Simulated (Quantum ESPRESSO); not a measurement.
# Ca (Fm-3m): pw.x, ph.x and EPW, part 3 of 5

How strongly do phonons scatter the electrons of Ca (Fm-3m), and how dense must the meshes be?

Quantum ESPRESSO 7.5; DFT LDA, scalar-relativistic, plane waves, PseudoDojo 0.4.1 norm-conserving pseudopotentials.

So far, highest frequency, solved or plainly interpolated (cm⁻¹): step 4 (phonons on the coarse mesh) 179.

## 7. Wannier functions and couplings

Projections Ca s, p, d start 9 Wannier functions; states up to 2.5 eV over the Fermi level are frozen, and the projected functions are kept without the localisation step. Hamiltonian, force constants and couplings go to real space.

Input file epw1.in:

```
--
 &inputepw
    prefix='x',
    outdir='./tmp',
    dvscf_dir='./save',
    elph=.true.,
    etf_mem=1,
    nbndsub=9,
    bands_skipped='exclude_bands = 1-4',
    use_ws=.true.,
    vme='wannier',
    asr_typ='crystal',
    nk1=8,
    nk2=8,
    nk3=8,
    nq1=4,
    nq2=4,
    nq3=4,
    amass(1)=40.078,
    epwwrite=.true.,
    epwread=.false.,
    wannierize=.true.,
    num_iter=0,
    dis_win_max=34.66,
    dis_froz_max=8.088,
    proj(1)='Ca:s;p;d',
    wdata(1)='dis_num_iter = 600',
    wdata(2)='guiding_centres = .true.',
    wdata(3)='num_print_cycles = 50',
    wdata(4)='dis_mix_ratio = 0.7',
    band_plot=.true.,
    filkf='path.dat',
    filqf='path.dat',
    fsthick=100.0,
    efermi_read=.true.,
    fermi_energy=5.5885,
 /
```

Run with:

```console
> OMP_NUM_THREADS=1 mpirun -n 8 epw.x -nk 8 -in epw1.in > epw1.out
```

The program printed:

```text
[the first part of the log is left out]
     Number of WS vectors for phonons       93
     Number of WS vectors for electron-phonon       93
     Maximum number of cores for efficient parallelization       93
     Inside velocity step 1
     Velocity matrix elements calculated
     Writing Hamiltonian, Dynamical matrix and EP vertex in Wann rep to file
     ===================================================================
     Memory usage:  VmHWM =       231Mb
                   VmPeak =       701Mb
     ===================================================================
     Using q-mesh file: path.dat
     WARNING: q-point weigths do not add up to 1 [loadqmesh_serial]
     Size of q point mesh for interpolation:         33
     Using k-mesh file: path.dat
     WARNING: k-point weigths do not add up to 1 [loadkmesh_para]
     Size of k point mesh for interpolation:         33
     Fermi energy coarse grid =   5.552852 eV
     ===================================================================
     Fermi energy is read from the input file: Ef =   5.588500 eV
     ===================================================================
     Skipping    4 occupied bands:
     The Fermi level will be determined with   2.00000 electrons
              ibndmin =     1  ebndmin =     1.365 eV
              ibndmax =     9  ebndmax =    20.539 eV
     Number of ep-matrix elements per pool :         1215 ~=    9.49 Kb (@ 8 bytes/ DP)
     We only need to compute       33 q-points
     ===================================================================
     Memory usage:  VmHWM =       231Mb
                   VmPeak =       701Mb
     ===================================================================
```

Run time: 15 min. Hardware: 8 MPI ranks of Arm Neoverse N1, shared host; 2 h of CPU time.

Numbers from this step:

* r.m.s. error of the interpolated bands from 2 eV under to 1 eV over the Fermi level: 2 meV
* largest error in that range: 5.8 meV
* lowest interpolated frequency on the path: 0 cm⁻¹

The electronic bands at the labelled points (eV, zero at the Fermi level; # counts the bands kept):

```tsv
point	#1	#2	#3	#4	#5
K	-0.07	0.32	0.92	3.39	4.20
0.45 of the way	-2.32	1.13	1.87	2.84	3.10
Γ	-4.22	2.33	2.33	2.33	3.53
0.56 of the way	-2.88	1.21	2.45	2.45	3.63
L	-1.10	-0.03	2.21	2.21	4.31
0.43 of the way	-0.56	-0.04	1.62	2.58	4.17
W	0.10	0.69	0.69	2.68	4.52
0.60 of the way	-0.42	0.45	1.06	3.77	4.51
X	-0.62	0.41	1.19	4.30	4.51
```

The same for Wannier interpolation:

```tsv
point	#1	#2	#3	#4	#5
K	-0.07	0.32	0.92	3.56	4.25
Γ	-4.22	2.33	2.33	2.33	3.67
L	-1.10	-0.03	2.21	2.21	4.61
W	0.10	0.69	0.69	2.82	4.66
X	-0.62	0.41	1.19	4.62	4.62
```

The first set of electronic bands as a text plot (rows in eV, shown from -4.2 to 8.0 only):

```
    7.7 |      ***                  *             ** **
    7.2 |    ****                                   *  *********
    6.7 |******                      **                       ***
    6.2 | **                           **            **  *******
    5.7 |*                               *******     ********
    5.2 |                                       *******  ****
    4.7 |********                             ******   **********
    4.2 |***     ***                   ****************       ***
    3.7 |   ***     *******************                      *
    3.2 |****  **********                                  **
    2.7 |    ************      ******           ***********
    2.1 |         ****  ********     ***********
    1.6 |      ***  ****        ****            **
    1.1 |*   *******                *             ***      ******
    0.6 | ***                        ****            ************
    0.1 |***                             ******************
   -0.4 |   *                                   ****       ******
   -0.9 |    **                            *****
   -1.4 |                                **
   -1.9 |      **                      **
   -2.4 |        *                   **
   -3.0 |         **                *
   -3.5 |           ****        ****
   -4.0 |               ********
         K                 Γ               L            W       X
```

Phonon branches along the path, in cm⁻¹:

```tsv
point	branch 1	branch 2	branch 3
K	118	142	168
0.45 of the way	59	110	134
Γ	0	0	0
0.56 of the way	59	59	131
L	81	81	165
0.43 of the way	94	117	163
W	114	159	159
0.60 of the way	128	139	176
X	134	134	179
```

The phonon branches as a text plot (rows in cm⁻¹):

```
    176 |                                                    ****
    168 |*                                 ***           ****
    161 | **                             **   ***********
    153 |   *                          **            **  **
    146 |********                    **             *      **
    138 |    **                                              ****
    131 |        *                  *             **         ***
    123 |      ** **                                       **
    116 |*                                      **     ****
    108 | **     *                **                ***
    101 |           **                        **  **
     93 |   *     **                            **
     86 |    **                 **          ****
     78 |           ****                 ***
     71 |      **                    ****
     64 |                      *
     56 |        *    ***           *
     49 |         **              **
     41 |               *
     34 |           **       ** **
     26 |             ** **    *
     19 |                **
     11 |               *    **
      4 |                ****
         K                 Γ               L            W       X
```

Near the Fermi level the interpolated bands miss those of pw.x by 2 meV r.m.s. and 6 meV at most, each level matched to the nearest interpolated one; the r.m.s. value is under the 60 meV set for going on.

## 8. Coupling and Tc: fine k 20×20×20, q 10×10×10, width 0.15 eV, window 0.61 eV

The couplings are interpolated to a fine mesh near the Fermi level; their sum gives α²F and λ, and the linearised gap equation gives Tc.

Input file a2f-1.in:

```
--
 &inputepw
    prefix='x',
    outdir='./tmp',
    dvscf_dir='./save',
    elph=.true.,
    etf_mem=1,
    nbndsub=9,
    bands_skipped='exclude_bands = 1-4',
    use_ws=.true.,
    vme='wannier',
    asr_typ='crystal',
    nk1=8,
    nk2=8,
    nk3=8,
    nq1=4,
    nq2=4,
    nq3=4,
    amass(1)=40.078,
    epwwrite=.false.,
    epwread=.true.,
    wannierize=.false.,
    nkf1=20,
    nkf2=20,
    nkf3=20,
    nqf1=10,
    nqf2=10,
    nqf3=10,
    mp_mesh_k=.true.,
    ephwrite=.true.,
    eliashberg=.true.,
    liso=.true.,
    limag=.true.,
    tc_linear=.true.,
    tc_linear_solver='lapack',
    fsthick=0.61,
    degaussw=0.15,
    degaussq=0.5,
    nqstep=500,
    muc=0.13,
    wscut=0.3,
    nsiter=500,
    nstemp=7,
    temps=0.5 1.0 2.0 4.0 8.0 16.0 32.0,
 /
```

Run with:

```console
> OMP_NUM_THREADS=1 mpirun -n 8 epw.x -nk 8 -in a2f-1.in > a2f-1.out
```

The program printed:

```text
[the first part of the log is left out]
                  Fermi level (eV) =    0.558101889532802D+01
     DOS(states/spin/eV/Unit Cell) =    0.767199648999627D+00
            Electron smearing (eV) =    0.150000000000000D+00
                 Fermi window (eV) =    0.610000000000000D+00
     Finish writing .ephmat files
     ===================================================================
     Memory usage:  VmHWM =        47Mb
                   VmPeak =       523Mb
     ===================================================================
     Finish writing dos file x.dos
     Finish writing phdos files x.phdos and x.phdos_proj
     ===================================================================
     Solve isotropic Eliashberg equations
     ===================================================================
     Finish reading freq file
                  Fermi level (eV) =     5.5810188953E+00
     DOS(states/spin/eV/Unit Cell) =     7.6719964900E-01
            Electron smearing (eV) =     1.5000000000E-01
                 Fermi window (eV) =     6.1000000000E-01
     Nr irreducible k-points within the Fermi shell =       130 out of       256
           2 bands within the Fermi window
     Finish reading egnv file
     Max nr of q-points =       540
     Finish reading ikmap files
     Start reading .ephmat files
     Finish reading .ephmat files
     a2f file is not found to estimate initial gap: calculating a2f files
     Finish reading a2f file
     Electron-phonon coupling strength =    0.1181142
     Estimated Tc using McMillan expression = ******** K for muc =   0.1300
     Estimated Tc using Allen-Dynes modified McMillan expression = ******** K
     Estimated Tc using SISSO machine learning model = ******** K
     Estimated w_log =  10.7307 meV
     Estimated BCS superconducting gap using McMillan Tc = ******** meV
     Start: Solving (isotropic) linearized Eliashberg equation with solver = lapack
     For the first Temp.    0.50  K
       Total number of frequency points nsiw(     1) =   1108
       Cutoff frequency wscut =     0.3001
     Superconducting transition temp. Tc is the one which has Max. eigenvalue close to 1
      -----------------------------------------------------------------
             Temp.       Max.         nsiw     wscut    Nr. of iters
             (K)       eigenvalue    (itemp)   (eV)      to Converge
      -----------------------------------------------------------------
             0.50      0.1804768     1108      0.3001        1
             1.00      0.1548407      554      0.3002        1
             2.00      0.1278217      277      0.3005        1
             4.00      0.0994670      139      0.3021        1
             8.00      0.0699119       69      0.3010        1
            16.00      0.0415696       35      0.3075        1
            32.00      0.0176093       17      0.3032        1
      -----------------------------------------------------------------
     Finish: Solving (isotropic) linearized Eliashberg equation
```

It took 2.2 min on 8 MPI ranks.

## 9. Resistivity: fine k 24×24×24, q 12×12×12, adaptive width, window 0.32 eV

The Boltzmann equation is solved by iteration on a fine mesh; only states within the window around the Fermi level enter.

Input file bte-1.in:

```
--
 &inputepw
    prefix='x',
    outdir='./tmp',
    dvscf_dir='./save',
    elph=.true.,
    etf_mem=1,
    nbndsub=9,
    bands_skipped='exclude_bands = 1-4',
    use_ws=.true.,
    vme='wannier',
    asr_typ='crystal',
    nk1=8,
    nk2=8,
    nk3=8,
    nq1=4,
    nq2=4,
    nq3=4,
    amass(1)=40.078,
    epwwrite=.false.,
    epwread=.true.,
    wannierize=.false.,
    nkf1=24,
    nkf2=24,
    nkf3=24,
    nqf1=12,
    nqf2=12,
    nqf3=12,
    mp_mesh_k=.true.,
    scattering=.true.,
    iterative_bte=.true.,
    epmatkqread=.false.,
    assume_metal=.true.,
    int_mob=.false.,
    carrier=.false.,
    ngaussw=-99,
    mob_maxiter=200,
    broyden_beta=0.7,
    fsthick=0.32,
    degaussw=0.0,
    nstemp=6,
    temps=150 200 273 300 400 500,
    restart=.false.,
    selecqread=.false.,
 /
```

Run with:

```console
> OMP_NUM_THREADS=1 mpirun -n 8 epw.x -nk 8 -in bte-1.in > bte-1.out
```

The program printed:

```text
[the first part of the log is left out]
     =============================================================================================
     Start solving iterative Boltzmann Transport Equation
     =============================================================================================
     Iteration number:         1
     =============================================================================================
       Temp     Fermi        DOS        Population SR                 Conductivity
        [K]      [eV]    [states/Ry] [carriers per cell]               [Ohm.cm]^-1
     =============================================================================================
      150.000   5.5772   0.94175E+00   0.17602E-14    0.777483E+05    0.178104E-12   -0.238441E-12
                                      -0.64393E-14   -0.180228E-12    0.777483E+05    0.199628E-12
                                      -0.48931E-14    0.299154E-12    0.999958E-13    0.777483E+05
      200.000   5.5781   0.11543E+01  -0.19476E-16    0.632715E+05   -0.113322E-13   -0.292897E-13
                                       0.66613E-14   -0.808758E-13    0.632715E+05    0.677598E-12
                                       0.12425E-13   -0.392451E-13    0.518154E-12    0.632715E+05
      273.000   5.5790   0.21385E+01   0.87071E-15    0.513569E+05   -0.124667E-14   -0.194029E-13
                                      -0.31086E-14    0.586326E-13    0.513569E+05   -0.477613E-12
                                      -0.35614E-14    0.508078E-15   -0.318325E-12    0.513569E+05
      300.000   5.5791   0.24957E+01  -0.16103E-16    0.484467E+05   -0.708484E-13    0.502437E-13
                                      -0.25535E-14   -0.806570E-13    0.484467E+05   -0.396158E-13
                                      -0.62253E-14   -0.948915E-14   -0.396158E-13    0.484467E+05
      400.000   5.5794   0.31276E+01  -0.11390E-16    0.414743E+05   -0.708548E-15   -0.195841E-13
                                      -0.35527E-14   -0.206265E-13    0.414743E+05   -0.278543E-12
                                       0.88248E-15    0.401487E-13   -0.218810E-12    0.414743E+05
      500.000   5.5792   0.26406E+01  -0.81136E-17    0.376290E+05   -0.204927E-13    0.101874E-13
                                       0.23870E-14   -0.303761E-13    0.376290E+05    0.599934E-13
                                       0.17168E-14    0.231908E-15   -0.198771E-12    0.376290E+05
                                                      0.777483E+05    Max error
     [...]
     Iteration number:        22
     =============================================================================================
       Temp     Fermi        DOS        Population SR                 Conductivity
        [K]      [eV]    [states/Ry] [carriers per cell]               [Ohm.cm]^-1
     =============================================================================================
      150.000   5.5772   0.94175E+00  -0.16160E-16    0.798991E+05   -0.807385E-13   -0.946465E-14
                                      -0.41078E-14    0.118435E-12    0.798991E+05    0.817023E-12
                                       0.31005E-14    0.801346E-13    0.163337E-11    0.798991E+05
      200.000   5.5781   0.11543E+01  -0.19452E-16    0.651109E+05   -0.212860E-13    0.603098E-13
                                       0.85487E-14   -0.310979E-13    0.651109E+05   -0.696569E-12
                                       0.26548E-14   -0.148755E-12   -0.796280E-12    0.651109E+05
      273.000   5.5790   0.21385E+01  -0.17442E-16    0.528563E+05   -0.609775E-13    0.204190E-13
                                       0.44409E-15   -0.508768E-13    0.528563E+05    0.837131E-12
                                      -0.87211E-17    0.100063E-12   -0.787725E-13    0.528563E+05
      300.000   5.5791   0.24957E+01  -0.16075E-16    0.498540E+05    0.386636E-13    0.104218E-13
                                       0.35527E-14    0.128409E-12    0.498540E+05   -0.377481E-12
                                      -0.80377E-17   -0.393556E-13    0.239914E-12    0.498540E+05
      400.000   5.5794   0.31276E+01  -0.11369E-16    0.426488E+05   -0.504846E-13   -0.962861E-14
                                       0.44409E-15   -0.704034E-13    0.426488E+05   -0.557141E-12
                                       0.13266E-14   -0.195841E-13   -0.991896E-13    0.426488E+05
      500.000   5.5792   0.26406E+01  -0.80997E-17    0.386658E+05   -0.105363E-13    0.300984E-13
                                       0.16098E-14   -0.204203E-13    0.386658E+05    0.159392E-12
                                      -0.40501E-17   -0.972344E-14    0.995815E-13    0.386658E+05
                                                      0.430955E-06    Max error
```

It took 2.3 min on 8 MPI ranks.

This step gave:

```yaml
iterations: 22
resistivity_at_300_k: 20.06 μΩ cm
```

Resistivity, by row:

```tsv
T (K)	rho_xx (μΩ cm)	rho_yy	rho_zz	relaxation-time approximation, mean of the axes (μΩ cm)
150	12.52	12.52	12.52	11.48
200	15.36	15.36	15.36	14.14
273	18.92	18.92	18.92	17.57
300	20.06	20.06	20.06	18.7
400	23.45	23.45	23.45	22.14
500	25.86	25.86	25.86	24.72
```

ρ(300 K) = 20.1 μΩ cm; the relaxation-time start gave 18.7. One mesh does not show convergence. The largest adaptive width printed is 0.20 eV, against a window of 0.32 eV outside which no state is counted.

## 10. Coupling and Tc, input with a fault, fine q mesh 14×14×14, fine mesh 14×14×14

Another input is tried.

Input file bad.in:

```
--
 &inputepw
    prefix='x',
    outdir='./tmp',
    dvscf_dir='./save',
    elph=.true.,
    etf_mem=1,
    nbndsub=9,
    bands_skipped='exclude_bands = 1-4',
    use_ws=.true.,
    vme='wannier',
    asr_typ='crystal',
    nk1=8,
    nk2=8,
    nk3=8,
    nq1=4,
    nq2=4,
    nq3=4,
    amass(1)=40.078,
    epwwrite=.false.,
    epwread=.true.,
    wannierize=.false.,
    nkf1=14,
    nkf2=14,
    nkf3=14,
    nqf1=14,
    nqf2=14,
    nqf3=14,
    mp_mesh_k=.true.,
    ephwrite=.true.,
    eliashberg=.true.,
    liso=.true.,
    limag=.true.,
    tc_linear=.true.,
    tc_linear_solver='lapack',
    fsthick=0.4,
    degaussw=0.6,
    degaussq=0.5,
    nqstep=500,
    muc=0.13,
    wscut=0.3,
    nsiter=500,
    nstemp=7,
    temps=0.5 1.0 2.0 4.0 8.0 16.0 32.0,
 /
```

Run with:

```console
> OMP_NUM_THREADS=1 mpirun -n 8 epw.x -nk 8 -in bad.in > bad.out
```

The program printed:

```text
[banner, memory and clock lines left out]
``:oss/
                           `.+s+.     .+ys--yh+     `./ss+.
                          -sh//yy+`   +yy   +yy    -+h+-oyy
                          -yh- .oyy/.-sh.   .syo-.:sy-  /yh
                 `.-.`    `yh+   -oyyyo.     `/syys:    oys      `.`
               `/+ssys+-` `sh+      `                   oys`   .:osyo`
               -yh- ./syyooyo`                          .sys+/oyo--yh/
               `yy+    .-:-.                             `-/+/:`  -sh-
                /yh.                                              oys
          ``..---hho---------`   .---------..`      `.-----.`    -hd+---.
       `./osmNMMMMMMMMMMMMMMMs. +NNMMMMMMMMNNmh+.   yNMMMMMNm-  oNMMMMMNmo++:`
       +sy--/sdMMMhyyyyyyyNMMh- .oyNMMmyyyyyhNMMm+` -yMMMdyyo:` .oyyNMMNhs+syy`
       -yy/   /MMM+.`-+/``mMMy-   `mMMh:`````.dMMN:` `MMMy-`-dhhy```mMMy:``+hs
        -yy+` /MMMo:-mMM+`-oo/.    mMMh:     `dMMN/`  dMMm:`dMMMMy..MMMo-.+yo`
         .sys`/MMMMNNMMMs-         mMMmyooooymMMNo:   oMMM/sMMMMMM++MMN//oh:
          `sh+/MMMhyyMMMs- `-`     mMMMMMMMMMNmy+-`   -MMMhMMMsmMMmdMMd/yy+
    `-/+++oyy-/MMM+.`/hh/.`mNm:`   mMMd+/////:-.`      NMMMMMd/:NMMMMMy:/yyo/:.`
   +os+//:-..-oMMMo:--:::-/MMMo. .-mMMd+---`           hMMMMN+. oMMMMMo. `-+osyso:`
   syo     `mNMMMMMNNNNNNNNMMMo.oNNMMMMMNNNN:`         +MMMMs:`  dMMMN/`     ``:syo
   /yh`     :syyyyyyyyyyyyyyyy+.`+syyyyyyyyo:`         .oyys:`   .oyys:`        +yh
   -yh-        ````````````````    `````````              ``        ``          oys
   -+h/------------------------::::::::://////++++++++++++++++++++++///////::::/yd:
   shdddddddddddddddddddddddddddddhhhhhhhhyyyyyssssssssssssssssyyyyyyyhhhhhhhddddh`
 Lee, H., Poncé, S., Bushick, K., Hajinazar, S., Lafuente-Bartolome, J.,Leveillee, J.,
    Lian, C., Lihm, J., Macheda, F., Mori, H., Paudyal, H., Sio, W., Tiwari, S.,
 Zacharias, M., Zhang, X., Bonini, N., Kioupakis, E., Margine, E.R., and Giustino F.,
                                                     npj Comput Mater 9, 156 (2023)
     Program EPW v.6.0
 %%%%%%%%%%%%%%%%%%%%%%%%%%%%%%%%%%%%%%%%%%%%%%%%%%%%%%%%%%%%%%%%%%%%%%%%%%%%%%
     Error in routine readin (1):
      degaussw too close to fsthick
 %%%%%%%%%%%%%%%%%%%%%%%%%%%%%%%%%%%%%%%%%%%%%%%%%%%%%%%%%%%%%%%%%%%%%%%%%%%%%%
     stopping ...
MPI_ABORT was invoked on rank 0 in communicator MPI_COMM_WORLD
  Proc: [[1563,1],0]
  Errorcode: 1
You may or may not see output from other processes, depending on
exactly when Open MPI kills them.
prterun has exited due to process rank 0 with PID 0 on node (host) calling
"abort". This may have caused other processes in the application to be
terminated by signals sent by prterun (as reported here).
```

Wall time 0.54 s (8 MPI ranks).

The input was rejected at the start.

The program's message: “Error in routine readin (1): degaussw too close to fsthick”

The fault put into the input: a delta width larger than the window.

(Part 3 of 5 ends here.)

[The logs of pw.x and epw.x are selected lines.]

[Logs are printed without paths, hosts, clocks, repeated set-up lines and the standing remarks that a program may print on its own settings, such as how far it seeks lower states.]

[Hosts, paths, dates, database ids (printed as entryN), source tags and the programs' standing remarks are cut or masked in the printed files.]
